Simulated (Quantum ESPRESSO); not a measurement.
# Pt(100) under a row of overlayers, part 8 of 12

Which overlayers raise and which lower the work function of Pt(100), and does electronegativity predict it?

Quantum ESPRESSO 7.5; plane-wave DFT, PBE, GBRV ultrasoft pseudopotentials.

So far. Step 12 (SCF with pw.x, Ag overlayer): Inside the slab this potential holds the local part of the pseudopotentials, which can be repulsive at the nuclei; only its value in the vacuum has a meaning of its own. Step 13 (Projected density of states, Ag overlayer): The atomic orbitals miss 0.1 % of the occupied states; for empty states the projections can miss much more.

**14. Relaxing the ions, Au overlayer**

System of this step: Pt(100), 5 layers, one monolayer of Au on top sites. The cell holds 6 atoms: 5 Pt and 1 Au. Cell: a = 2.772 Å, b = 2.772 Å, c = 26.840 Å, α = 90.0°, β = 90.0°, γ = 90.0°. It derives from Pt. Vacuum lies along c.

Input file Au.relax.in:

```
&control
  prefix = 'Au.relax'
  outdir = './out'
  pseudo_dir = './pseudo'
  nstep = 40
  forc_conv_thr = 0.001
  calculation = 'relax'
/
&system
  ibrav = 0
  nat = 6
  ntyp = 2
  ecutwfc = 40
  ecutrho = 200
  occupations = 'smearing'
  smearing = 'mv'
  degauss = 0.02
/
&electrons
  conv_thr = 1e-07
  mixing_beta = 0.4
  electron_maxstep = 120
  mixing_mode = 'local-TF'
/
&ions
/
ATOMIC_SPECIES
  Pt  195.0840  pt_pbe_v1.4.uspp.F.UPF
  Au  196.9666  au_pbe_v1.uspp.F.UPF
CELL_PARAMETERS angstrom
  2.77185858225127 0.00000000000000 0.00000000000000
  0.00000000000000 2.77185858225127 0.00000000000000
  0.00000000000000 0.00000000000000 26.84000000000000
ATOMIC_POSITIONS crystal
  Pt  0.000000000000 0.000000000000 0.309239940387 0 0 0
  Pt  0.500000000000 0.500000000000 0.382265275708 0 0 0
  Pt  0.000000000000 0.000000000000 0.455290611028 0 0 0
  Pt  0.500000000000 0.500000000000 0.528315946349
  Pt  0.000000000000 0.000000000000 0.601341281669
  Au  0.000000000000 0.000000000000 0.702682563338
K_POINTS automatic
  10 10 1 0 0 0
```

Command:

```sh
> OMP_NUM_THREADS=1 mpirun -n 4 pw.x -nk 4 -in Au.relax.in > Au.relax.out
```

Output:

```text
[banner, memory and clock lines left out]
Program PWSCF v.7.5 starts
[...]
Message from routine setup:
[...]
number of electrons       =        91.00
     number of Kohn-Sham states=           55
     kinetic-energy cutoff     =      40.0000  Ry
     charge density cutoff     =     200.0000  Ry
[...]
number of k points=    21  Marzari-Vanderbilt smearing, width (Ry)=  0.0200
[...]
Dense  grid:    66601 G-vectors     FFT dimensions: (  24,  24, 240)
[...]
negative rho (up, down):  9.596E-01 0.000E+00
     Starting wfcs are   69 randomized atomic wfcs
[...]
negative rho (up, down):  1.012E+00 0.000E+00
[...]
estimated scf accuracy    <     914.81974314 Ry
[...]
negative rho (up, down):  1.058E+00 0.000E+00
[...]
estimated scf accuracy    <     292.90690367 Ry
[...]
negative rho (up, down):  1.031E+00 0.000E+00
[...]
estimated scf accuracy    <      24.13428321 Ry
[...]
negative rho (up, down):  9.659E-01 0.000E+00
[...]
estimated scf accuracy    <       5.71210986 Ry
[...]
negative rho (up, down):  9.382E-01 0.000E+00
[...]
estimated scf accuracy    <       4.57360135 Ry
[...]
negative rho (up, down):  9.384E-01 0.000E+00
[...]
estimated scf accuracy    <       1.07538016 Ry
[...]
negative rho (up, down):  9.288E-01 0.000E+00
[...]
estimated scf accuracy    <       0.53529625 Ry
[...]
negative rho (up, down):  9.142E-01 0.000E+00
[...]
estimated scf accuracy    <       1.73671911 Ry
[...]
negative rho (up, down):  9.095E-01 0.000E+00
[...]
estimated scf accuracy    <       0.19156929 Ry
[...]
negative rho (up, down):  8.982E-01 0.000E+00
[...]
estimated scf accuracy    <       0.12915786 Ry
[...]
negative rho (up, down):  9.033E-01 0.000E+00
[...]
estimated scf accuracy    <       0.14567032 Ry
[...]
negative rho (up, down):  9.085E-01 0.000E+00
[...]
estimated scf accuracy    <       0.05541326 Ry
[...]
negative rho (up, down):  9.126E-01 0.000E+00
[...]
estimated scf accuracy    <       0.14017496 Ry
[...]
negative rho (up, down):  9.290E-01 0.000E+00
[...]
estimated scf accuracy    <       0.02672359 Ry
[...]
negative rho (up, down):  9.231E-01 0.000E+00
[...]
estimated scf accuracy    <       0.01508130 Ry
[...]
negative rho (up, down):  9.377E-01 0.000E+00
[...]
estimated scf accuracy    <       0.00766301 Ry
[...]
negative rho (up, down):  9.247E-01 0.000E+00
[...]
estimated scf accuracy    <       0.00201941 Ry
[...]
negative rho (up, down):  8.999E-01 0.000E+00
[...]
estimated scf accuracy    <       0.00211830 Ry
[...]
negative rho (up, down):  8.984E-01 0.000E+00
[...]
estimated scf accuracy    <       0.00036674 Ry
[...]
negative rho (up, down):  8.976E-01 0.000E+00
[...]
estimated scf accuracy    <       0.00002788 Ry
[...]
negative rho (up, down):  8.965E-01 0.000E+00
[...]
estimated scf accuracy    <       0.00001099 Ry
[...]
negative rho (up, down):  8.963E-01 0.000E+00
[...]
estimated scf accuracy    <       0.00000089 Ry
[...]
negative rho (up, down):  8.963E-01 0.000E+00
[...]
estimated scf accuracy    <       0.00000045 Ry
[...]
negative rho (up, down):  8.964E-01 0.000E+00
[...]
estimated scf accuracy    <       0.00000010 Ry
[...]
negative rho (up, down):  8.964E-01 0.000E+00
[...]
the Fermi energy is     6.5234 ev
!    total energy              =   -1168.32675699 Ry
     estimated scf accuracy    <       0.00000006 Ry
     smearing contrib. (-TS)   =       0.00048474 Ry
     internal energy E=F+TS    =   -1168.32724173 Ry
[...]
one-electron contribution =  -10285.04599473 Ry
     hartree contribution      =    5179.31759345 Ry
     xc contribution           =    -346.60097386 Ry
     ewald contribution        =    4284.00213340 Ry
     convergence has been achieved in  25 iterations
     negative rho (up, down):  8.964E-01 0.000E+00
[...]
Total force =     0.017306     Total SCF correction =     0.001415
[...]
negative rho (up, down):  8.982E-01 0.000E+00
[...]
negative rho (up, down):  8.981E-01 0.000E+00
[...]
estimated scf accuracy    <       0.00812241 Ry
[...]
negative rho (up, down):  8.981E-01 0.000E+00
[...]
estimated scf accuracy    <       0.00052114 Ry
[...]
negative rho (up, down):  8.981E-01 0.000E+00
[...]
estimated scf accuracy    <       0.00092307 Ry
[...]
negative rho (up, down):  8.982E-01 0.000E+00
[...]
estimated scf accuracy    <       0.00017741 Ry
[...]
negative rho (up, down):  8.982E-01 0.000E+00
[...]
estimated scf accuracy    <       0.00000726 Ry
[...]
negative rho (up, down):  8.983E-01 0.000E+00
[...]
estimated scf accuracy    <       0.00000077 Ry
[...]
negative rho (up, down):  8.982E-01 0.000E+00
[...]
estimated scf accuracy    <       0.00000019 Ry
[...]
negative rho (up, down):  8.982E-01 0.000E+00
[...]
the Fermi energy is     6.5298 ev
!    total energy              =   -1168.32702125 Ry
     estimated scf accuracy    <       0.00000003 Ry
     smearing contrib. (-TS)   =       0.00046701 Ry
     internal energy E=F+TS    =   -1168.32748826 Ry
[...]
one-electron contribution =  -10279.26628999 Ry
     hartree contribution      =    5176.45108066 Ry
     xc contribution           =    -346.59899318 Ry
     ewald contribution        =    4281.08671424 Ry
     convergence has been achieved in   8 iterations
     negative rho (up, down):  8.982E-01 0.000E+00
[...]
Total force =     0.013577     Total SCF correction =     0.000549
[...]
negative rho (up, down):  8.995E-01 0.000E+00
[...]
negative rho (up, down):  8.994E-01 0.000E+00
[...]
estimated scf accuracy    <       0.02020327 Ry
[...]
negative rho (up, down):  8.994E-01 0.000E+00
[...]
estimated scf accuracy    <       0.00145517 Ry
[...]
negative rho (up, down):  8.994E-01 0.000E+00
[...]
estimated scf accuracy    <       0.00186536 Ry
[...]
negative rho (up, down):  8.995E-01 0.000E+00
[...]
estimated scf accuracy    <       0.00039929 Ry
[...]
negative rho (up, down):  8.996E-01 0.000E+00
[...]
estimated scf accuracy    <       0.00001252 Ry
[...]
negative rho (up, down):  8.996E-01 0.000E+00
[...]
estimated scf accuracy    <       0.00000113 Ry
[...]
negative rho (up, down):  8.995E-01 0.000E+00
[...]
estimated scf accuracy    <       0.00000050 Ry
[...]
negative rho (up, down):  8.995E-01 0.000E+00
[...]
estimated scf accuracy    <       0.00000006 Ry
[...]
negative rho (up, down):  8.995E-01 0.000E+00
[...]
estimated scf accuracy    <       0.00000003 Ry
[...]
negative rho (up, down):  8.995E-01 0.000E+00
[...]
estimated scf accuracy    <          9.9E-09 Ry
[...]
negative rho (up, down):  8.995E-01 0.000E+00
[...]
estimated scf accuracy    <          6.5E-09 Ry
[...]
negative rho (up, down):  8.995E-01 0.000E+00
[...]
estimated scf accuracy    <          3.3E-09 Ry
[...]
negative rho (up, down):  8.995E-01 0.000E+00
[...]
the Fermi energy is     6.5338 ev
!    total energy              =   -1168.32724849 Ry
     estimated scf accuracy    <          1.6E-09 Ry
     smearing contrib. (-TS)   =       0.00044650 Ry
     internal energy E=F+TS    =   -1168.32769499 Ry
[...]
one-electron contribution =  -10271.98923040 Ry
     hartree contribution      =    5172.83563896 Ry
     xc contribution           =    -346.59698036 Ry
     ewald contribution        =    4277.42287681 Ry
     convergence has been achieved in  13 iterations
     negative rho (up, down):  8.995E-01 0.000E+00
[...]
Total force =     0.010155     Total SCF correction =     0.000109
[...]
negative rho (up, down):  8.992E-01 0.000E+00
[...]
negative rho (up, down):  8.989E-01 0.000E+00
[...]
estimated scf accuracy    <       0.06183222 Ry
[...]
negative rho (up, down):  8.990E-01 0.000E+00
[...]
estimated scf accuracy    <       0.00467806 Ry
[...]
negative rho (up, down):  8.990E-01 0.000E+00
[...]
estimated scf accuracy    <       0.00560127 Ry
[...]
negative rho (up, down):  8.992E-01 0.000E+00
[...]
estimated scf accuracy    <       0.00109978 Ry
[...]
negative rho (up, down):  8.993E-01 0.000E+00
[...]
estimated scf accuracy    <       0.00003460 Ry
[...]
negative rho (up, down):  8.993E-01 0.000E+00
[...]
estimated scf accuracy    <       0.00000274 Ry
[...]
negative rho (up, down):  8.992E-01 0.000E+00
[...]
estimated scf accuracy    <       0.00000144 Ry
[...]
negative rho (up, down):  8.992E-01 0.000E+00
[...]
estimated scf accuracy    <       0.00000023 Ry
[...]
negative rho (up, down):  8.992E-01 0.000E+00
[...]
estimated scf accuracy    <       0.00000007 Ry
[...]
negative rho (up, down):  8.992E-01 0.000E+00
[...]
estimated scf accuracy    <       0.00000003 Ry
[...]
negative rho (up, down):  8.992E-01 0.000E+00
[...]
estimated scf accuracy    <       0.00000002 Ry
[...]
negative rho (up, down):  8.992E-01 0.000E+00
[...]
estimated scf accuracy    <          6.1E-09 Ry
[...]
negative rho (up, down):  8.992E-01 0.000E+00
[...]
estimated scf accuracy    <          2.8E-09 Ry
[...]
negative rho (up, down):  8.992E-01 0.000E+00
[...]
the Fermi energy is     6.5412 ev
!    total energy              =   -1168.32747607 Ry
     estimated scf accuracy    <          3.7E-10 Ry
     smearing contrib. (-TS)   =       0.00041691 Ry
     internal energy E=F+TS    =   -1168.32789298 Ry
[...]
one-electron contribution =  -10259.53787917 Ry
     hartree contribution      =    5166.64110005 Ry
     xc contribution           =    -346.59367703 Ry
     ewald contribution        =    4271.16256316 Ry
     convergence has been achieved in  14 iterations
     negative rho (up, down):  8.992E-01 0.000E+00
[...]
Total force =     0.006661     Total SCF correction =     0.000059
[...]
negative rho (up, down):  9.004E-01 0.000E+00
[...]
negative rho (up, down):  9.000E-01 0.000E+00
[...]
estimated scf accuracy    <       0.10220176 Ry
[...]
negative rho (up, down):  9.000E-01 0.000E+00
[...]
estimated scf accuracy    <       0.00832544 Ry
[...]
negative rho (up, down):  9.001E-01 0.000E+00
[...]
estimated scf accuracy    <       0.00891619 Ry
[...]
negative rho (up, down):  9.003E-01 0.000E+00
[...]
estimated scf accuracy    <       0.00176635 Ry
[...]
negative rho (up, down):  9.004E-01 0.000E+00
[...]
estimated scf accuracy    <       0.00004731 Ry
[...]
negative rho (up, down):  9.004E-01 0.000E+00
[...]
estimated scf accuracy    <       0.00000470 Ry
[...]
negative rho (up, down):  9.004E-01 0.000E+00
[...]
estimated scf accuracy    <       0.00000297 Ry
[...]
negative rho (up, down):  9.003E-01 0.000E+00
[...]
estimated scf accuracy    <       0.00000070 Ry
[...]
negative rho (up, down):  9.003E-01 0.000E+00
[...]
estimated scf accuracy    <       0.00000011 Ry
[...]
negative rho (up, down):  9.003E-01 0.000E+00
[...]
estimated scf accuracy    <       0.00000006 Ry
[...]
negative rho (up, down):  9.003E-01 0.000E+00
[...]
estimated scf accuracy    <       0.00000002 Ry
[...]
negative rho (up, down):  9.002E-01 0.000E+00
[...]
estimated scf accuracy    <       0.00000001 Ry
[...]
negative rho (up, down):  9.002E-01 0.000E+00
[...]
estimated scf accuracy    <          6.7E-09 Ry
[...]
negative rho (up, down):  9.002E-01 0.000E+00
[...]
the Fermi energy is     6.5464 ev
!    total energy              =   -1168.32777559 Ry
     estimated scf accuracy    <          9.4E-10 Ry
     smearing contrib. (-TS)   =       0.00037239 Ry
     internal energy E=F+TS    =   -1168.32814798 Ry
[...]
one-electron contribution =  -10212.99830167 Ry
     hartree contribution      =    5143.41016094 Ry
     xc contribution           =    -346.58118234 Ry
     ewald contribution        =    4247.84117509 Ry
     convergence has been achieved in  13 iterations
     negative rho (up, down):  9.025E-01 0.000E+00
[...]
Total force =     0.005059     Total SCF correction =     0.000104
[...]
negative rho (up, down):  9.015E-01 0.000E+00
[...]
negative rho (up, down):  9.013E-01 0.000E+00
[...]
estimated scf accuracy    <       0.05230092 Ry
[...]
negative rho (up, down):  9.013E-01 0.000E+00
[...]
estimated scf accuracy    <       0.00512491 Ry
[...]
negative rho (up, down):  9.014E-01 0.000E+00
[...]
estimated scf accuracy    <       0.00419081 Ry
[...]
negative rho (up, down):  9.015E-01 0.000E+00
[...]
estimated scf accuracy    <       0.00088056 Ry
[...]
negative rho (up, down):  9.016E-01 0.000E+00
[...]
estimated scf accuracy    <       0.00002222 Ry
[...]
negative rho (up, down):  9.016E-01 0.000E+00
[...]
estimated scf accuracy    <       0.00000207 Ry
[...]
negative rho (up, down):  9.016E-01 0.000E+00
[...]
estimated scf accuracy    <       0.00000157 Ry
[...]
negative rho (up, down):  9.015E-01 0.000E+00
[...]
estimated scf accuracy    <       0.00000023 Ry
[...]
negative rho (up, down):  9.015E-01 0.000E+00
[...]
estimated scf accuracy    <       0.00000006 Ry
[...]
negative rho (up, down):  9.015E-01 0.000E+00
[...]
estimated scf accuracy    <       0.00000003 Ry
[...]
negative rho (up, down):  9.015E-01 0.000E+00
[...]
estimated scf accuracy    <       0.00000002 Ry
[...]
negative rho (up, down):  9.015E-01 0.000E+00
[...]
estimated scf accuracy    <          7.1E-09 Ry
[...]
negative rho (up, down):  9.015E-01 0.000E+00
[...]
estimated scf accuracy    <          1.7E-09 Ry
[...]
negative rho (up, down):  9.015E-01 0.000E+00
[...]
the Fermi energy is     6.5432 ev
!    total e
```

The job ended after 10 min (4 MPI ranks of Arm Neoverse V2, shared host; peak memory 0.84 GiB; 41 min of CPU time).

Step by step:

```csv
step,energy less that of the first step (eV),largest force (eV/Å)
1,0.0000,0.4183
2,-0.0036,0.3205
3,-0.0067,0.2240
4,-0.0098,0.1345
5,-0.0114,0.1370
6,-0.0120,0.1468
7,-0.0129,0.1421
8,-0.0139,0.1261
9,-0.0149,0.0992
10,-0.0159,0.1234
11,-0.0164,0.1130
12,-0.0169,0.0615
13,-0.0170,0.0161
```

The atoms that moved most (Å):

| atom | dx | dy | dz | length |
| --- | --- | --- | --- | --- |
| Pt5 | 0.000 | 0.000 | 0.094 | 0.094 |
| Au6 | 0.000 | 0.000 | 0.063 | 0.063 |
| Pt4 | 0.000 | 0.000 | 0.055 | 0.055 |

Final coordinates:

```cif
data_structure
_symmetry_space_group_name_H-M 'P 1'
_symmetry_Int_Tables_number 1
_cell_length_a 2.7719
_cell_length_b 2.7719
_cell_length_c 26.8400
_cell_angle_alpha 90.000
_cell_angle_beta 90.000
_cell_angle_gamma 90.000
_cell_volume 206.22
loop_
_atom_site_label
_atom_site_type_symbol
_atom_site_fract_x
_atom_site_fract_y
_atom_site_fract_z
_atom_site_occupancy
Pt1 Pt 0.00000 0.00000 0.30924 1
Pt2 Pt 0.50000 0.50000 0.38227 1
Pt3 Pt 0.00000 0.00000 0.45529 1
Pt4 Pt 0.50000 0.50000 0.53035 1
Pt5 Pt 0.00000 0.00000 0.60484 1
Au6 Au 0.00000 0.00000 0.70504 1
```

The relaxation lowers the energy by 3 meV an atom. On the free atoms the largest force ends at 0.016 eV/Å.

Read from the output:

```
free energy  : -15895.9123 eV
Fermi energy : 6.532 eV
```

(Continued in part 9 of 12.)

[Logs are printed without paths, hosts, clocks, repeated set-up lines and the standing remarks that a program may print on its own settings, such as how far it seeks lower states.]

[Hosts, paths, dates, database ids (printed as entryN), source tags and the programs' standing remarks are cut or masked in the printed files.]

[Maps of the electrostatic potential energy from the unnamed code leave out the sawtooth potential of an applied field or a dipole correction, so their vacuum need not be flat; planar profiles and work functions include it.]
